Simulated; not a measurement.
# Photoemission of amorphous HfO2

Wanted: XPS lines and valence band of amorphous HfO2, from a random start taken through short hot and cool dynamics. Spin–orbit coupling is left out of the bands throughout.

Calculated with an electronic-structure code; DFT, LDA, plane-wave PAW, scalar-relativistic; PAW set soft_1.

### 1. The structure

The cell holds 36 atoms: 12 Hf and 24 O. Its edges and angles: a = 7.933 Å, b = 7.933 Å, c = 7.933 Å, α = 90.0°, β = 90.0°, γ = 90.0°. How the cell was made: glass; density 8.4 g/cm³; hottest run set to 3500 K; random start, relaxed, three short dynamics runs, relaxed.

### 2. Relaxation

Random starting positions are first pushed apart, with loose settings.

File input.yaml:

```yaml
crystal:
  lattice:
    - [7.9334639044, 0.0, 0.0]
    - [0.0, 7.9334639044, 0.0]
    - [0.0, 0.0, 7.9334639044]
  atoms:
    - { symbol: Hf, position: [0.8050029237, 0.8079407897, 0.515325561] }
    - { symbol: Hf, position: [0.2858013801, 0.0539307024, 0.3833688808] }
    - { symbol: Hf, position: [0.4349475522, 0.9741861933, 0.8976776081] }
    - { symbol: Hf, position: [0.8954482394, 0.872195468, 0.0185172177] }
    - { symbol: Hf, position: [0.806215331, 0.3164520874, 0.1490385835] }
    - { symbol: Hf, position: [0.194025476, 0.3904589138, 0.7979338861] }
    - { symbol: Hf, position: [0.3149011938, 0.5663157591, 0.2184536621] }
    - { symbol: Hf, position: [0.7342018372, 0.2602560981, 0.6658926769] }
    - { symbol: Hf, position: [0.9031105948, 0.2339318692, 0.9222957517] }
    - { symbol: Hf, position: [0.8488481354, 0.8143561557, 0.9880804363] }
    - { symbol: Hf, position: [0.2648045373, 0.3018118159, 0.1983810629] }
    - { symbol: Hf, position: [0.3617891572, 0.4102913814, 0.2759685388] }
    - { symbol: O, position: [0.4956257252, 0.6641158868, 0.9964280951] }
    - { symbol: O, position: [0.0359113778, 0.6189609777, 0.7595517504] }
    - { symbol: O, position: [0.4909812573, 0.5812700002, 0.4831387398] }
    - { symbol: O, position: [0.2388376578, 0.5763474347, 0.5844651305] }
    - { symbol: O, position: [0.001625836, 0.0142980972, 0.7975642522] }
    - { symbol: O, position: [0.615256414, 0.0221053868, 0.5689068791] }
    - { symbol: O, position: [0.4950798051, 0.6529232764, 0.6514703212] }
    - { symbol: O, position: [0.9874939545, 0.4419772619, 0.5107047167] }
    - { symbol: O, position: [0.8806441961, 0.6533089454, 0.2346620965] }
    - { symbol: O, position: [0.5448966445, 0.3961310136, 0.8238202975] }
    - { symbol: O, position: [0.5328017076, 0.2862802451, 0.4581201903] }
    - { symbol: O, position: [0.1755987702, 0.0326554207, 0.0087840096] }
    - { symbol: O, position: [0.407617825, 0.5924317925, 0.8595515962] }
    - { symbol: O, position: [0.042254103, 0.8901659216, 0.2595937843] }
    - { symbol: O, position: [0.3702265405, 0.135920407, 0.6896413413] }
    - { symbol: O, position: [0.7469764532, 0.5666146922, 0.737037483] }
    - { symbol: O, position: [0.5336296686, 0.3814598787, 0.0187880665] }
    - { symbol: O, position: [0.0409436943, 0.4508057178, 0.340856273] }
    - { symbol: O, position: [0.0164351606, 0.1299535857, 0.4419492096] }
    - { symbol: O, position: [0.651188122, 0.6846394668, 0.1253204264] }
    - { symbol: O, position: [0.8543776326, 0.0659479518, 0.3310777625] }
    - { symbol: O, position: [0.1241226118, 0.7773303291, 0.4941207207] }
    - { symbol: O, position: [0.1094251642, 0.8095231095, 0.7858536883] }
    - { symbol: O, position: [0.7056508381, 0.5820221249, 0.4152497338] }
kpoints:
  mp_grid: { grid: [1, 1, 1] }
scf:
  occupations: { method: fermi_dirac, width: 0.1 }
  n_extra_bands: 24
hamiltonian:
  xc: lda
  pseudopotentials: { kind: paw, paw: { folder: soft_1 }, xc_functional: pbe }
output:
  forces: true
basis:
  ecutwfc: 320
relax:
  f_tol: 0.2
  max_steps: 25
```

The run is started by

```
dft run input.yaml --threads 8 --pin off --max-ram 23552MiB --backend cpu --events-out ev --progress --plain --runs-dir out
```

Numbers of over 12 decimals in the logs are rounded to 6 here.

The log of the run:

```text
Warning: basis.ecutwfc = 320 eV is below the records' recommended 420 eV, and the density's cutoff is lower with it unless basis.ecutrho_ratio is high enough to keep the records' density cutoff: compare with a run at a higher cutoff
scf.n_extra_bands = 24 over 228 filled bands (N_el = 456.0): the run solves 252 bands
Engine: dft, aarch64-unknown-linux-gnu
Pseudopotentials: kind: paw
Pseudopotential: Hf, paw, valence charge 26, recommended cutoff 420 eV (normal), soft_1/Hf.paw
Pseudopotential: O, paw, valence charge 6, recommended cutoff 420 eV (normal), soft_1/O.paw
Functional definition: SPW92
  exchange = slater_x
  correlation = pw_c
Crystal: 36 atoms, lattice volume = 499.331 Å³
Basis set: ecut = 320 eV, 6451 PW (Γ)
Bands: 252, of which v1, the nominal top of the filled ones, is band 228 counted from 1 (227 counted from 0)
Symmetry: 1 space group operations
Space group: P1 (ITA 1), of the structure as read, at distance tolerance 7.9e-5 Å
k-points: 1
Non-local potential: Hf, projectors of the file, l = 0: 3, l = 1: 2, l = 2: 2, l = 3: 3
Non-local potential: O, projectors of the file, l = 0: 2, l = 1: 2, l = 2: 1
PAW form: soft (Blöchl's): semilocal exchange-correlation on the pseudo side does not see the compensation charge
PAW frozen core: Hf, regenerated for the run's functional, and the local potential with it (the file was generated under x = pbe(κ = 0.804, μ = 0.219515), c = pbe(β = 0.066725))
PAW frozen core: O, regenerated for the run's functional, and the local potential with it (the file was generated under x = pbe(κ = 0.804, μ = 0.219515), c = pbe(β = 0.066725))
PAW one-centre angular grid: Hf, 590 points (default); XC on 64 Gauss nodes
PAW one-centre angular grid: O, 110 points (default); XC on 64 Gauss nodes
Initial density: superposition of atomic densities (chi_scale 0.1, normalization cell, long waves 95 % of neutral atoms (reshape's long-wave potential 1.95 eV rms, cloud 2.41 Å wide))
Initial wavefunctions: pseudopotential atomic-orbital guess
Functional: x = slater, c = lda
SCF iter   1: F=—  HF=-196563.657811 eV  |F-HF|=—  |Δ(HF+E_count)|=         —  Δρ=4.98e-1  dr2=3.95e3  ethr=3.10e-3  ⟨swp⟩=6.0  Hψ=1246  notcnv=0
preconditioner: auto → LDOS  [metal: Δε(μ)=0.042 eV  Ē_g=12.607 eV  σ=0.100 eV  W_gap=0.10  n_scr=170 (ndim 8)  ℏωp=28.2 eV  f_vac=0.043  D(μ)=23.89/eV (n_scr^D=202)  β→1.0]
SCF iter   2: F=—  HF=-196394.687343 eV  |F-HF|=—  |Δ(HF+E_count)|=    1.69e2  Δρ=6.01e-1  dr2=2.28e3  ethr=3.10e-3  ⟨swp⟩=16.0  Hψ=2633  notcnv=0  defer=8
SCF iter   3: F=—  HF=-196219.445762 eV  |F-HF|=—  |Δ(HF+E_count)|=    1.75e2  Δρ=2.07e-1  dr2=3.69e2  ethr=3.10e-3  ⟨swp⟩=10.0  Hψ=1402  notcnv=0
SCF iter   4: F=—  HF=-196166.707868 eV  |F-HF|=—  |Δ(HF+E_count)|=    5.27e1  Δρ=1.08e-1  dr2=6.93e1  ethr=3.10e-3  ⟨swp⟩=10.0  Hψ=689  notcnv=0  defer=3
[...]
relax step   5: F+E_penalty+E_count = -198836.18752824 eV  Δ(F+E_penalty+E_count) = -6.613e1 eV  max|allowed force component| = 2.374e2 eV/Å  Δτ_max = 0.1981 Å  (8 SCF iters, dr2 threshold 1.00e-4 eV, accepted)
relax step  10: F+E_penalty+E_count = -198977.22127112 eV  Δ(F+E_penalty+E_count) = -2.552e1 eV  max|allowed force component| = 1.002e2 eV/Å  Δτ_max = 0.2000 Å  (9 SCF iters, dr2 threshold 1.00e-4 eV, accepted)
relax step  15: F+E_penalty+E_count = -199032.17511141 eV  Δ(F+E_penalty+E_count) = -7.734e0 eV  max|allowed force component| = 1.002e1 eV/Å  Δτ_max = 0.2000 Å  (10 SCF iters, dr2 threshold 1.00e-4 eV, accepted)
relax step  20: F+E_penalty+E_count = -199060.27467077 eV  Δ(F+E_penalty+E_count) = -3.757e0 eV  max|allowed force component| = 3.729e0 eV/Å  Δτ_max = 0.1953 Å  (13 SCF iters, dr2 threshold 1.00e-4 eV, accepted)
relax step  25: F+E_penalty+E_count = -199075.11547824 eV  Δ(F+E_penalty+E_count) = -2.496e0 eV  max|allowed force component| = 1.853e0 eV/Å  Δτ_max = 0.1950 Å  (14 SCF iters, accepted)
Step failed. What follows is not a result of the run: it is the report of the last solve that finished, which converged after 14 SCF iterations.
Free energy (F): -199075.115478 eV
Harris-Foulkes:  -199075.115478 eV  (|F-HF|=4.24e-8)
Internal energy: -199074.925059 eV  (E = F + TS)
E sigma→0 (E₀):  -199075.020269 eV
Entropy (-TS):   -0.190419 eV (-5.289 meV/atom)
Fermi energy:    11.811369 eV
--- Per-component energies (eV) ---
  E_band       = -2117.200258
  E_kinetic    = 8946.475747
  E_local      = -102980.275818  (includes V_loc(G=0)·N_el)
  E_nonlocal   = 2208.902249
  E_hartree    = 48442.561455
  E_xc         = -4859.236836
  E_vxc        = -5228.454092  (∫ρ·V_xc dr)
  E_paw        = -93127.753300  (= ΣΔE_a)
  E_vpaw       = -1949.030848  (= ΣTr[D̂ρ^β])
  E_aug_tail   = 0.057602  (compensation charges beyond the density's cutoff)
  E_ewald      = -57737.467328
  E_core_change = 31.811171  (= ΣΔE_core)
  E_smearing   = -0.190419  (= −TS)
  E_closure    = 0.000000  (closes the sum)
  Σ components = -199075.115478   (vs F -199075.115478, Δ=0.00e0)
--- Forces (eV/Å), atoms counted from 1 ---
  atom   1  Hf     0.14734680     0.15365066     0.08900191
  atom   2  Hf     0.35506980    -0.27173676    -0.28828649
  atom   3  Hf    -0.86890587    -0.02947177    -1.06887876
  atom   4  Hf     0.20471637     0.15004424    -0.25542584
  atom   5  Hf     0.09518355    -0.19671728     0.46352497
  atom   6  Hf    -0.72501818    -0.75232431    -0.01465648
  atom   7  Hf     0.35288683     0.84379378    -1.42188785
  atom   8  Hf     0.26445341     0.05557890     0.63182520
[...]
atom  33  O      0.06679978     0.65204815    -0.80481856
  atom  34  O     -0.11551081    -0.04741447     0.17042045
  atom  35  O      0.83669891     1.67831296    -0.00403772
  atom  36  O     -0.28602810    -0.04235882    -0.20637850
  max |Σ_I F_I| component: 6.93e-5 eV/Å
End of that report.
Error: geometry relaxation did not converge after 25 steps: max|allowed force component| = 1.85e0 eV/Å (threshold 2.0e-1). Raise `relax.max_steps` over both its present limit and 25, loosen `relax.f_tol`, or start from a geometry closer to equilibrium. Where this run's directory can be resumed (`checkpoint.write`), a resume goes on for up to `relax.max_steps` more
```

Elapsed: 41 s, on 8 threads of Arm Neoverse V2, shared host; peak memory 0.57 GiB.

No converged result was reached; the numbers in the log don't describe the system.

The program's message: “Error: geometry relaxation did not converge after 25 steps: max|allowed force component| = 1.85e0 eV/Å (threshold 2.0e-1). Raise `relax.max_steps` over both its present limit and 25, loosen `relax.f_t …”

[end of part 1 of 7]

[Logs are printed without paths, hosts, clocks, repeated set-up lines and the standing remarks that a program may print on its own settings, such as how far it seeks lower states.]

[Hosts, paths, dates, database ids (printed as entryN), source tags and the programs' standing remarks are cut or masked in the printed files.]

[Maps of the electrostatic potential energy from the program leave out the sawtooth potential of an applied field or a dipole correction, so their vacuum need not be flat; work functions include it.]
